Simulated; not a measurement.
# A breaking trace: 1-atom Al bridge, between Al (111) faces with pyramids, part 5 of 7

When does the contact break, and what does it conduct before?

DFT PBE, plane waves, PAW; relaxation of a junction, electrodes held but for their tips (the session's first sound run).

So far, conductance of the junction (G₀): step 3 (the open system, displacement 0 Å) 1.01; step 5 (displacement 0.3 Å) 1.10; step 7 (displacement 0.6 Å) 1.09; step 9 (displacement 0.9 Å) 0.987; step 11 (displacement 1.2 Å) 0.590.

**12. Relaxation of the scattering region, displacement 1.5 Å**

This step: DFT PBE, plane waves, PAW; relaxation of a junction, electrodes held but for their tips.

The electrodes are moved to a displacement of 1.5 Å, starting from the last relaxed geometry, with the added length put in thirds behind each tip atom and into one gap between the tips; the free atoms then relax.

The cell differs from the one that the last finished run ended in (c 27.008 → 27.308 Å).

input.yaml reads:

```yaml
crystal:
  lattice:
    - [8.570134188, 0.0, 0.0]
    - [4.285067094, 7.4219539206, 0.0]
    - [0.0, 0.0, 27.3079869883]
  atoms:
    - { symbol: Al, position: [0.722222222, 0.722222222, 0.0] }
    - { symbol: Al, position: [0.722222222, 0.055555556, 0.0] }
    - { symbol: Al, position: [0.722222222, 0.388888889, 0.0] }
    - { symbol: Al, position: [0.055555556, 0.722222222, 0.0] }
    - { symbol: Al, position: [0.055555556, 0.055555556, 0.0] }
    - { symbol: Al, position: [0.055555556, 0.388888889, 0.0] }
    - { symbol: Al, position: [0.388888889, 0.722222222, 0.0] }
    - { symbol: Al, position: [0.388888889, 0.055555556, 0.0] }
    - { symbol: Al, position: [0.388888889, 0.388888889, 0.0] }
    - { symbol: Al, position: [0.833333334, 0.833333333, 0.085414392] }
    - { symbol: Al, position: [0.833333333, 0.166666667, 0.085414392] }
    - { symbol: Al, position: [0.833333333, 0.5, 0.085414392] }
    - { symbol: Al, position: [0.166666667, 0.833333333, 0.085414392] }
    - { symbol: Al, position: [0.166666667, 0.166666667, 0.085414392] }
    - { symbol: Al, position: [0.166666667, 0.5, 0.085414392] }
    - { symbol: Al, position: [0.5, 0.833333333, 0.085414392] }
    - { symbol: Al, position: [0.5, 0.166666667, 0.085414392] }
    - { symbol: Al, position: [0.5, 0.5, 0.085414392] }
    - { symbol: Al, position: [0.944444444, 0.944444444, 0.170828783] }
    - { symbol: Al, position: [0.944444444, 0.277777778, 0.170828783] }
    - { symbol: Al, position: [0.944444445, 0.611111111, 0.170828783] }
    - { symbol: Al, position: [0.277777778, 0.944444444, 0.170828783] }
    - { symbol: Al, position: [0.277777778, 0.277777778, 0.170828783] }
    - { symbol: Al, position: [0.277777778, 0.611111111, 0.170828783] }
    - { symbol: Al, position: [0.611111112, 0.944444444, 0.170828783] }
    - { symbol: Al, position: [0.611111111, 0.277777778, 0.170828783] }
    - { symbol: Al, position: [0.611111111, 0.611111111, 0.170828783] }
    - { symbol: Al, position: [0.388155602, 0.388156658, 0.250133622] }
    - { symbol: Al, position: [0.723687047, 0.388155755, 0.250133766] }
    - { symbol: Al, position: [0.388155034, 0.723687415, 0.250133704] }
    - { symbol: Al, position: [0.500000889, 0.499999872, 0.329936446] }
    - { symbol: Al, position: [0.499959902, 0.499999949, 0.43366608] }
    - { symbol: Al, position: [0.49999796, 0.500000152, 0.581664742] }
    - { symbol: Al, position: [0.611382698, 0.611383393, 0.664006517] }
    - { symbol: Al, position: [0.277233711, 0.611383023, 0.664006644] }
    - { symbol: Al, position: [0.611382632, 0.277233817, 0.664006594] }
    - { symbol: Al, position: [0.388888889, 0.388888889, 0.743756825] }
    - { symbol: Al, position: [0.388888889, 0.722222222, 0.743756825] }
    - { symbol: Al, position: [0.388888889, 0.055555556, 0.743756825] }
    - { symbol: Al, position: [0.722222222, 0.388888889, 0.743756825] }
    - { symbol: Al, position: [0.722222222, 0.722222222, 0.743756825] }
    - { symbol: Al, position: [0.722222222, 0.055555556, 0.743756825] }
    - { symbol: Al, position: [0.055555556, 0.388888889, 0.743756825] }
    - { symbol: Al, position: [0.055555556, 0.722222222, 0.743756825] }
    - { symbol: Al, position: [0.055555556, 0.055555556, 0.743756825] }
    - { symbol: Al, position: [0.5, 0.5, 0.829171217] }
    - { symbol: Al, position: [0.5, 0.833333333, 0.829171217] }
    - { symbol: Al, position: [0.5, 0.166666667, 0.829171217] }
    - { symbol: Al, position: [0.833333333, 0.5, 0.829171217] }
    - { symbol: Al, position: [0.833333334, 0.833333333, 0.829171217] }
    - { symbol: Al, position: [0.833333333, 0.166666667, 0.829171217] }
    - { symbol: Al, position: [0.166666667, 0.5, 0.829171217] }
    - { symbol: Al, position: [0.166666667, 0.833333333, 0.829171217] }
    - { symbol: Al, position: [0.166666667, 0.166666667, 0.829171217] }
    - { symbol: Al, position: [0.611111111, 0.611111111, 0.914585608] }
    - { symbol: Al, position: [0.611111112, 0.944444444, 0.914585608] }
    - { symbol: Al, position: [0.611111111, 0.277777778, 0.914585608] }
    - { symbol: Al, position: [0.944444445, 0.611111111, 0.914585608] }
    - { symbol: Al, position: [0.944444444, 0.944444444, 0.914585608] }
    - { symbol: Al, position: [0.944444444, 0.277777778, 0.914585608] }
    - { symbol: Al, position: [0.277777778, 0.611111111, 0.914585608] }
    - { symbol: Al, position: [0.277777778, 0.944444444, 0.914585608] }
    - { symbol: Al, position: [0.277777778, 0.277777778, 0.914585608] }
kpoints:
  mp_grid: { grid: [2, 2, 1] }
scf:
  occupations: { method: fermi_dirac, width: 0.1 }
hamiltonian:
  xc: pbe
relax:
  constraints:
    - { sites: [0, 1, 2, 3, 4, 5, 6, 7, 8, 9, 10, 11, 12, 13, 14, 15, 16, 17, 18, 19, 20, 21, 22, 23, 24, 25, 26, 36, 37, 38, 39, 40, 41, 42, 43, 44, 45, 46, 47, 48, 49, 50, 51, 52, 53, 54, 55, 56, 57, 58, 59, 60, 61, 62] }
  f_tol: 0.05
  max_steps: 45
```

Run with:

```console
$ dft run input.yaml --threads 16 --pin off --max-ram 61440MiB --backend cuda --events-out ev --progress --plain --runs-dir out --max-vram 78GiB
```

Numbers of over 12 decimals in the logs are rounded to 6 here.

The program printed:

```text
[...]
Crystal: 63 atoms, lattice volume = 1736.983 Å³
Basis set: ecut = 420 eV, 34009 PW (Γ), exchange–correlation on 120×120×384 points (8 copies of the dense FFT grid, shifted against one another)
Bands: 158, of which v1, the nominal top of the filled ones, is band 95 counted from 1 (94 counted from 0)
Symmetry: 1 space group operations
[...]
k-points: 4
[...]
- { symbol: Al, position: [0.722222, 0.388889, 0.0] }
    - { symbol: Al, position: [0.055556, 0.722222222, 0.0] }
    - { symbol: Al, position: [0.055556, 0.055556, 0.0] }
    - { symbol: Al, position: [0.055556, 0.388889, 0.0] }
    - { symbol: Al, position: [0.388888889, 0.722222222, 0.0] }
    - { symbol: Al, position: [0.388889, 0.055556, 0.0] }
[...]
- { symbol: Al, position: [0.944444, 0.277777778, 0.914586] }
    - { symbol: Al, position: [0.277778, 0.611111111, 0.914586] }
    - { symbol: Al, position: [0.277778, 0.944444, 0.914586] }
    - { symbol: Al, position: [0.277778, 0.277777778, 0.914586] }
[key lines of the parts left out:]
SCF converged after 6 iterations
```

The job ended after 2.5 s (1 × NVIDIA GB200 with 16 threads of Arm Neoverse V2, shared host; peak memory 1.4 GiB).

The largest force component on a free atom ends at 0.024 eV/Å, under the limit of 0.05. The apex atoms end 7.12 Å apart, and their nearest bridge atoms lie at 2.77 Å (Al–Al) and 4.35 Å (Al–Al).

**13. Transmission, displacement 1.5 Å**

This step: DFT PBE, plane waves, PAW; transmission of a junction between electrodes.

The transmission is computed for this geometry in the same way.

input.yaml, as its differences from that of step 12:

```diff
@@ -33,11 +33,11 @@
     - { symbol: Al, position: [0.611111111, 0.611111111, 0.170828783] }
-    - { symbol: Al, position: [0.388155602, 0.388156658, 0.250133622] }
-    - { symbol: Al, position: [0.723687047, 0.388155755, 0.250133766] }
-    - { symbol: Al, position: [0.388155034, 0.723687415, 0.250133704] }
-    - { symbol: Al, position: [0.500000889, 0.499999872, 0.329936446] }
-    - { symbol: Al, position: [0.499959902, 0.499999949, 0.43366608] }
-    - { symbol: Al, position: [0.49999796, 0.500000152, 0.581664742] }
-    - { symbol: Al, position: [0.611382698, 0.611383393, 0.664006517] }
-    - { symbol: Al, position: [0.277233711, 0.611383023, 0.664006644] }
-    - { symbol: Al, position: [0.611382632, 0.277233817, 0.664006594] }
+    - { symbol: Al, position: [0.3879945608, 0.3879952729, 0.2497396985] }
+    - { symbol: Al, position: [0.7240091568, 0.3879950043, 0.2497401207] }
+    - { symbol: Al, position: [0.3879944332, 0.7240095864, 0.249739959] }
+    - { symbol: Al, position: [0.4999936294, 0.4999994284, 0.3251824594] }
+    - { symbol: Al, position: [0.4999915227, 0.5000000747, 0.4265087698] }
+    - { symbol: Al, position: [0.4999992417, 0.5000000949, 0.5858778404] }
+    - { symbol: Al, position: [0.6116382146, 0.611638407, 0.6642937082] }
+    - { symbol: Al, position: [0.2767228191, 0.6116385325, 0.6642937477] }
+    - { symbol: Al, position: [0.6116382772, 0.2767231394, 0.6642937159] }
     - { symbol: Al, position: [0.388888889, 0.388888889, 0.743756825] }
@@ -70,3 +70,3 @@
 kpoints:
-  mp_grid: { grid: [2, 2, 1] }
+  mp_grid: { grid: [4, 4, 1] }
 scf:
@@ -75,6 +75,10 @@
   xc: pbe
-relax:
-  constraints:
-    - { sites: [0, 1, 2, 3, 4, 5, 6, 7, 8, 9, 10, 11, 12, 13, 14, 15, 16, 17, 18, 19, 20, 21, 22, 23, 24, 25, 26, 36, 37, 38, 39, 40, 41, 42, 43, 44, 45, 46, 47, 48, 49, 50, 51, 52, 53, 54, 55, 56, 57, 58, 59, 60, 61, 62] }
-  f_tol: 0.05
-  max_steps: 45
+output:
+  transmission:
+    leads: [[54, 0]]
+    e_range: [-0.42, 0.42]
+    de: 0.035
+    kmesh: [4, 4]
+  write_potential: true
+  write_density: true
+  volumetric_format: npy
```

The program printed:

```text
Warning: the atoms were moved onto the symmetric positions of the space group found under crystal.symmetry.tolerance 1.0e-5 (fractional; no operation is sought that the atoms, as they stand in a round, miss by more than twice it, and no atom is moved by as much as it), and the run uses the moved positions. Before a round's move an operation carried an atom to 1.40e-4 Å from where it should land, the largest such dist [...]
[...]
SCF 1 converged in 8 iterations: F = -33850.730340 eV  dr2 = 1.13e-8
[...]
SCF converged after 8 iterations
[...]
--- Transmission ---
  basis      : 559 plane waves across, 34 finite elements along
  points     : 4, standing for a mesh of 4 x 4
  on the GPU : 4 of these points
[...]
filled         : 0.7 meV under the level at which it is neutral
    channels       : 1.206250e1 a spin
[...]
junction   : crystal 0 to crystal 0, -0.47 to 24.51 Å
    transmission   : 3.449864e-1 a spin
[...]
resistance     : 2.3191e-2 Ω µm² beyond half of each lead's own
```

The job ended after 39 s (1 × NVIDIA GB200 with 16 threads; peak memory 4.7 GiB; 5 min of CPU time).

Table of transmission, one spin by energy, zero at the Fermi level:

| energy (eV) | transmission, one spin |
| --- | --- |
| -0.420 | 0.470 |
| -0.385 | 0.460 |
| -0.350 | 0.443 |
| -0.315 | 0.436 |
| -0.245 | 0.412 |
| -0.210 | 0.398 |
| -0.175 | 0.39 |
| -0.140 | 0.381 |
| -0.105 | 0.381 |
| -0.070 | 0.377 |
| -0.035 | 0.365 |
| 0.000 | 0.345 |
| 0.035 | 0.327 |
| 0.070 | 0.315 |
| 0.105 | 0.306 |
| 0.140 | 0.301 |
| 0.175 | 0.299 |
| 0.210 | 0.303 |
| 0.245 | 0.304 |
| 0.315 | 0.310 |
| 0.350 | 0.301 |
| 0.385 | 0.295 |
| 0.420 | 0.297 |

The conductance is 0.344 G₀. The conductance is 0.58 times that of the last run that gave one. The lead's Hamiltonian steps by 24.5 meV, which the program lets pass, though it counts in the error estimate. The largest term of the program's error estimate is 66 %, from the steps of its leads' Hamiltonians or their offsets.

**14. Relaxing the junction, displacement 1.9 Å**

This step: DFT PBE, plane waves, PAW; relaxation of a junction, electrodes held but for their tips.

The electrodes are moved to a displacement of 1.9 Å, starting from the last relaxed geometry, with the added length put in thirds behind each tip atom and into one gap between the tips; the free atoms then relax.

The cell differs from the one that the last finished run ended in (c 27.308 → 27.708 Å).

input.yaml reads:

```yaml
crystal:
  lattice:
    - [8.570134188, 0.0, 0.0]
    - [4.285067094, 7.4219539206, 0.0]
    - [0.0, 0.0, 27.7079869883]
  atoms:
    - { symbol: Al, position: [0.722222222, 0.722222222, 0.0] }
    - { symbol: Al, position: [0.722222222, 0.055555556, 0.0] }
    - { symbol: Al, position: [0.722222222, 0.388888889, 0.0] }
    - { symbol: Al, position: [0.055555556, 0.722222222, 0.0] }
    - { symbol: Al, position: [0.055555556, 0.055555556, 0.0] }
    - { symbol: Al, position: [0.055555556, 0.388888889, 0.0] }
    - { symbol: Al, position: [0.388888889, 0.722222222, 0.0] }
    - { symbol: Al, position: [0.388888889, 0.055555556, 0.0] }
    - { symbol: Al, position: [0.388888889, 0.388888889, 0.0] }
    - { symbol: Al, position: [0.833333334, 0.833333333, 0.084181327] }
    - { symbol: Al, position: [0.833333333, 0.166666667, 0.084181327] }
    - { symbol: Al, position: [0.833333333, 0.5, 0.084181327] }
    - { symbol: Al, position: [0.166666667, 0.833333333, 0.084181327] }
    - { symbol: Al, position: [0.166666667, 0.166666667, 0.084181327] }
    - { symbol: Al, position: [0.166666667, 0.5, 0.084181327] }
    - { symbol: Al, position: [0.5, 0.833333333, 0.084181327] }
    - { symbol: Al, position: [0.5, 0.166666667, 0.084181327] }
    - { symbol: Al, position: [0.5, 0.5, 0.084181327] }
    - { symbol: Al, position: [0.944444444, 0.944444444, 0.168362652] }
    - { symbol: Al, position: [0.944444444, 0.277777778, 0.168362652] }
    - { symbol: Al, position: [0.944444445, 0.611111111, 0.168362652] }
    - { symbol: Al, position: [0.277777778, 0.944444444, 0.168362652] }
    - { symbol: Al, position: [0.277777778, 0.277777778, 0.168362652] }
    - { symbol: Al, position: [0.277777778, 0.611111111, 0.168362652] }
    - { symbol: Al, position: [0.611111112, 0.944444444, 0.168362652] }
    - { symbol: Al, position: [0.611111111, 0.277777778, 0.168362652] }
    - { symbol: Al, position: [0.611111111, 0.611111111, 0.168362652] }
    - { symbol: Al, position: [0.387994561, 0.387995273, 0.246134389] }
    - { symbol: Al, position: [0.724009157, 0.387995004, 0.246134805] }
    - { symbol: Al, position: [0.387994433, 0.724009586, 0.246134645] }
    - { symbol: Al, position: [0.499993629, 0.499999428, 0.325300128] }
    - { symbol: Al, position: [0.499991523, 0.500000075, 0.425163664] }
    - { symbol: Al, position: [0.499999242, 0.500000095, 0.58704413] }
    - { symbol: Al, position: [0.611638215, 0.611638407, 0.669140055] }
    - { symbol: Al, position: [0.276722819, 0.611638533, 0.669140094] }
    - { symbol: Al, position: [0.611638277, 0.276723139, 0.669140063] }
    - { symbol: Al, position: [0.388888889, 0.388888889, 0.747456021] }
    - { symbol: Al, position: [0.388888889, 0.722222222, 0.747456021] }
    - { symbol: Al, position: [0.388888889, 0.055555556, 0.747456021] }
    - { symbol: Al, position: [0.722222222, 0.388888889, 0.747456021] }
    - { symbol: Al, position: [0.722222222, 0.722222222, 0.747456021] }
    - { symbol: Al, position: [0.722222222, 0.055555556, 0.747456021] }
    - { symbol: Al, position: [0.055555556, 0.388888889, 0.747456021] }
    - { symbol: Al, position: [0.055555556, 0.722222222, 0.747456021] }
    - { symbol: Al, position: [0.055555556, 0.055555556, 0.747456021] }
    - { symbol: Al, position: [0.5, 0.5, 0.831637348] }
    - { symbol: Al, position: [0.5, 0.833333333, 0.831637348] }
    - { symbol: Al, position: [0.5, 0.166666667, 0.831637348] }
    - { symbol: Al, position: [0.833333333, 0.5, 0.831637348] }
    - { symbol: Al, position: [0.833333334, 0.833333333, 0.831637348] }
    - { symbol: Al, position: [0.833333333, 0.166666667, 0.831637348] }
    - { symbol: Al, position: [0.166666667, 0.5, 0.831637348] }
    - { symbol: Al, position: [0.166666667, 0.833333333, 0.831637348] }
    - { symbol: Al, position: [0.166666667, 0.166666667, 0.831637348] }
    - { symbol: Al, position: [0.611111111, 0.611111111, 0.915818673] }
    - { symbol: Al, position: [0.611111112, 0.944444444, 0.915818673] }
    - { symbol: Al, position: [0.611111111, 0.277777778, 0.915818673] }
    - { symbol: Al, position: [0.944444445, 0.611111111, 0.915818673] }
    - { symbol: Al, position: [0.944444444, 0.944444444, 0.915818673] }
    - { symbol: Al, position: [0.944444444, 0.277777778, 0.915818673] }
    - { symbol: Al, position: [0.277777778, 0.611111111, 0.915818673] }
    - { symbol: Al, position: [0.277777778, 0.944444444, 0.915818673] }
    - { symbol: Al, position: [0.277777778, 0.277777778, 0.915818673] }
kpoints:
  mp_grid: { grid: [2, 2, 1] }
scf:
  occupations: { method: fermi_dirac, width: 0.1 }
hamiltonian:
  xc: pbe
relax:
  constraints:
    - { sites: [0, 1, 2, 3, 4, 5, 6, 7, 8, 9, 10, 11, 12, 13, 14, 15, 16, 17, 18, 19, 20, 21, 22, 23, 24, 25, 26, 36, 37, 38, 39, 40, 41, 42, 43, 44, 45, 46, 47, 48, 49, 50, 51, 52, 53, 54, 55, 56, 57, 58, 59, 60, 61, 62] }
  f_tol: 0.05
  max_steps: 45
```

The program printed:

```text
[...]
SCF 1 converged in 6 iterations: F = -33851.616011 eV  dr2 = 2.42e-5
[...]
relax step   1: F+E_penalty+E_count = -33851.61601138 eV  Δ(F+E_penalty+E_count) = +0.000e0 eV  max|allowed force component| = 7.219e-1 eV/Å  Δτ_max = 0.0000 Å  (6 SCF iters, dr2 threshold 6.25e-5 eV, accepted)
[...]
- { symbol: Al, position: [0.722222222, 0.388889, 0.0] }
    - { symbol: Al, position: [0.055556, 0.722222222, 0.0] }
    - { symbol: Al, position: [0.055556, 0.055556, 0.0] }
    - { symbol: Al, position: [0.055556, 0.388889, 0.0] }
    - { symbol: Al, position: [0.388889, 0.722222, 0.0] }
    - { symbol: Al, position: [0.388889, 0.055556, 0.0] }
[...]
- { symbol: Al, position: [0.944444, 0.277778, 0.915818673] }
    - { symbol: Al, position: [0.277777778, 0.611111, 0.915818673] }
    - { symbol: Al, position: [0.277778, 0.944444, 0.915818673] }
    - { symbol: Al, position: [0.277778, 0.277778, 0.915818673] }
[key lines of the parts left out:]
SCF converged after 6 iterations
```

Elapsed: 2.1 s, on 1 × NVIDIA GB200 with 16 threads; peak memory 1.3 GiB; 5.8 s of CPU time.

The largest force component on a free atom ends at 0.036 eV/Å, under the limit of 0.05. The apex atoms end 7.57 Å apart, and their nearest bridge atoms lie at 2.73 Å (Al–Al) and 4.84 Å (Al–Al).

(Part 5 of 7 ends here.)

[Logs are printed without paths, hosts, clocks, repeated set-up lines and the standing remarks that a program may print on its own settings, such as how far it seeks lower states.]

[Hosts, paths, dates, database ids (printed as entryN), source tags and the programs' standing remarks are cut or masked in the printed files.]
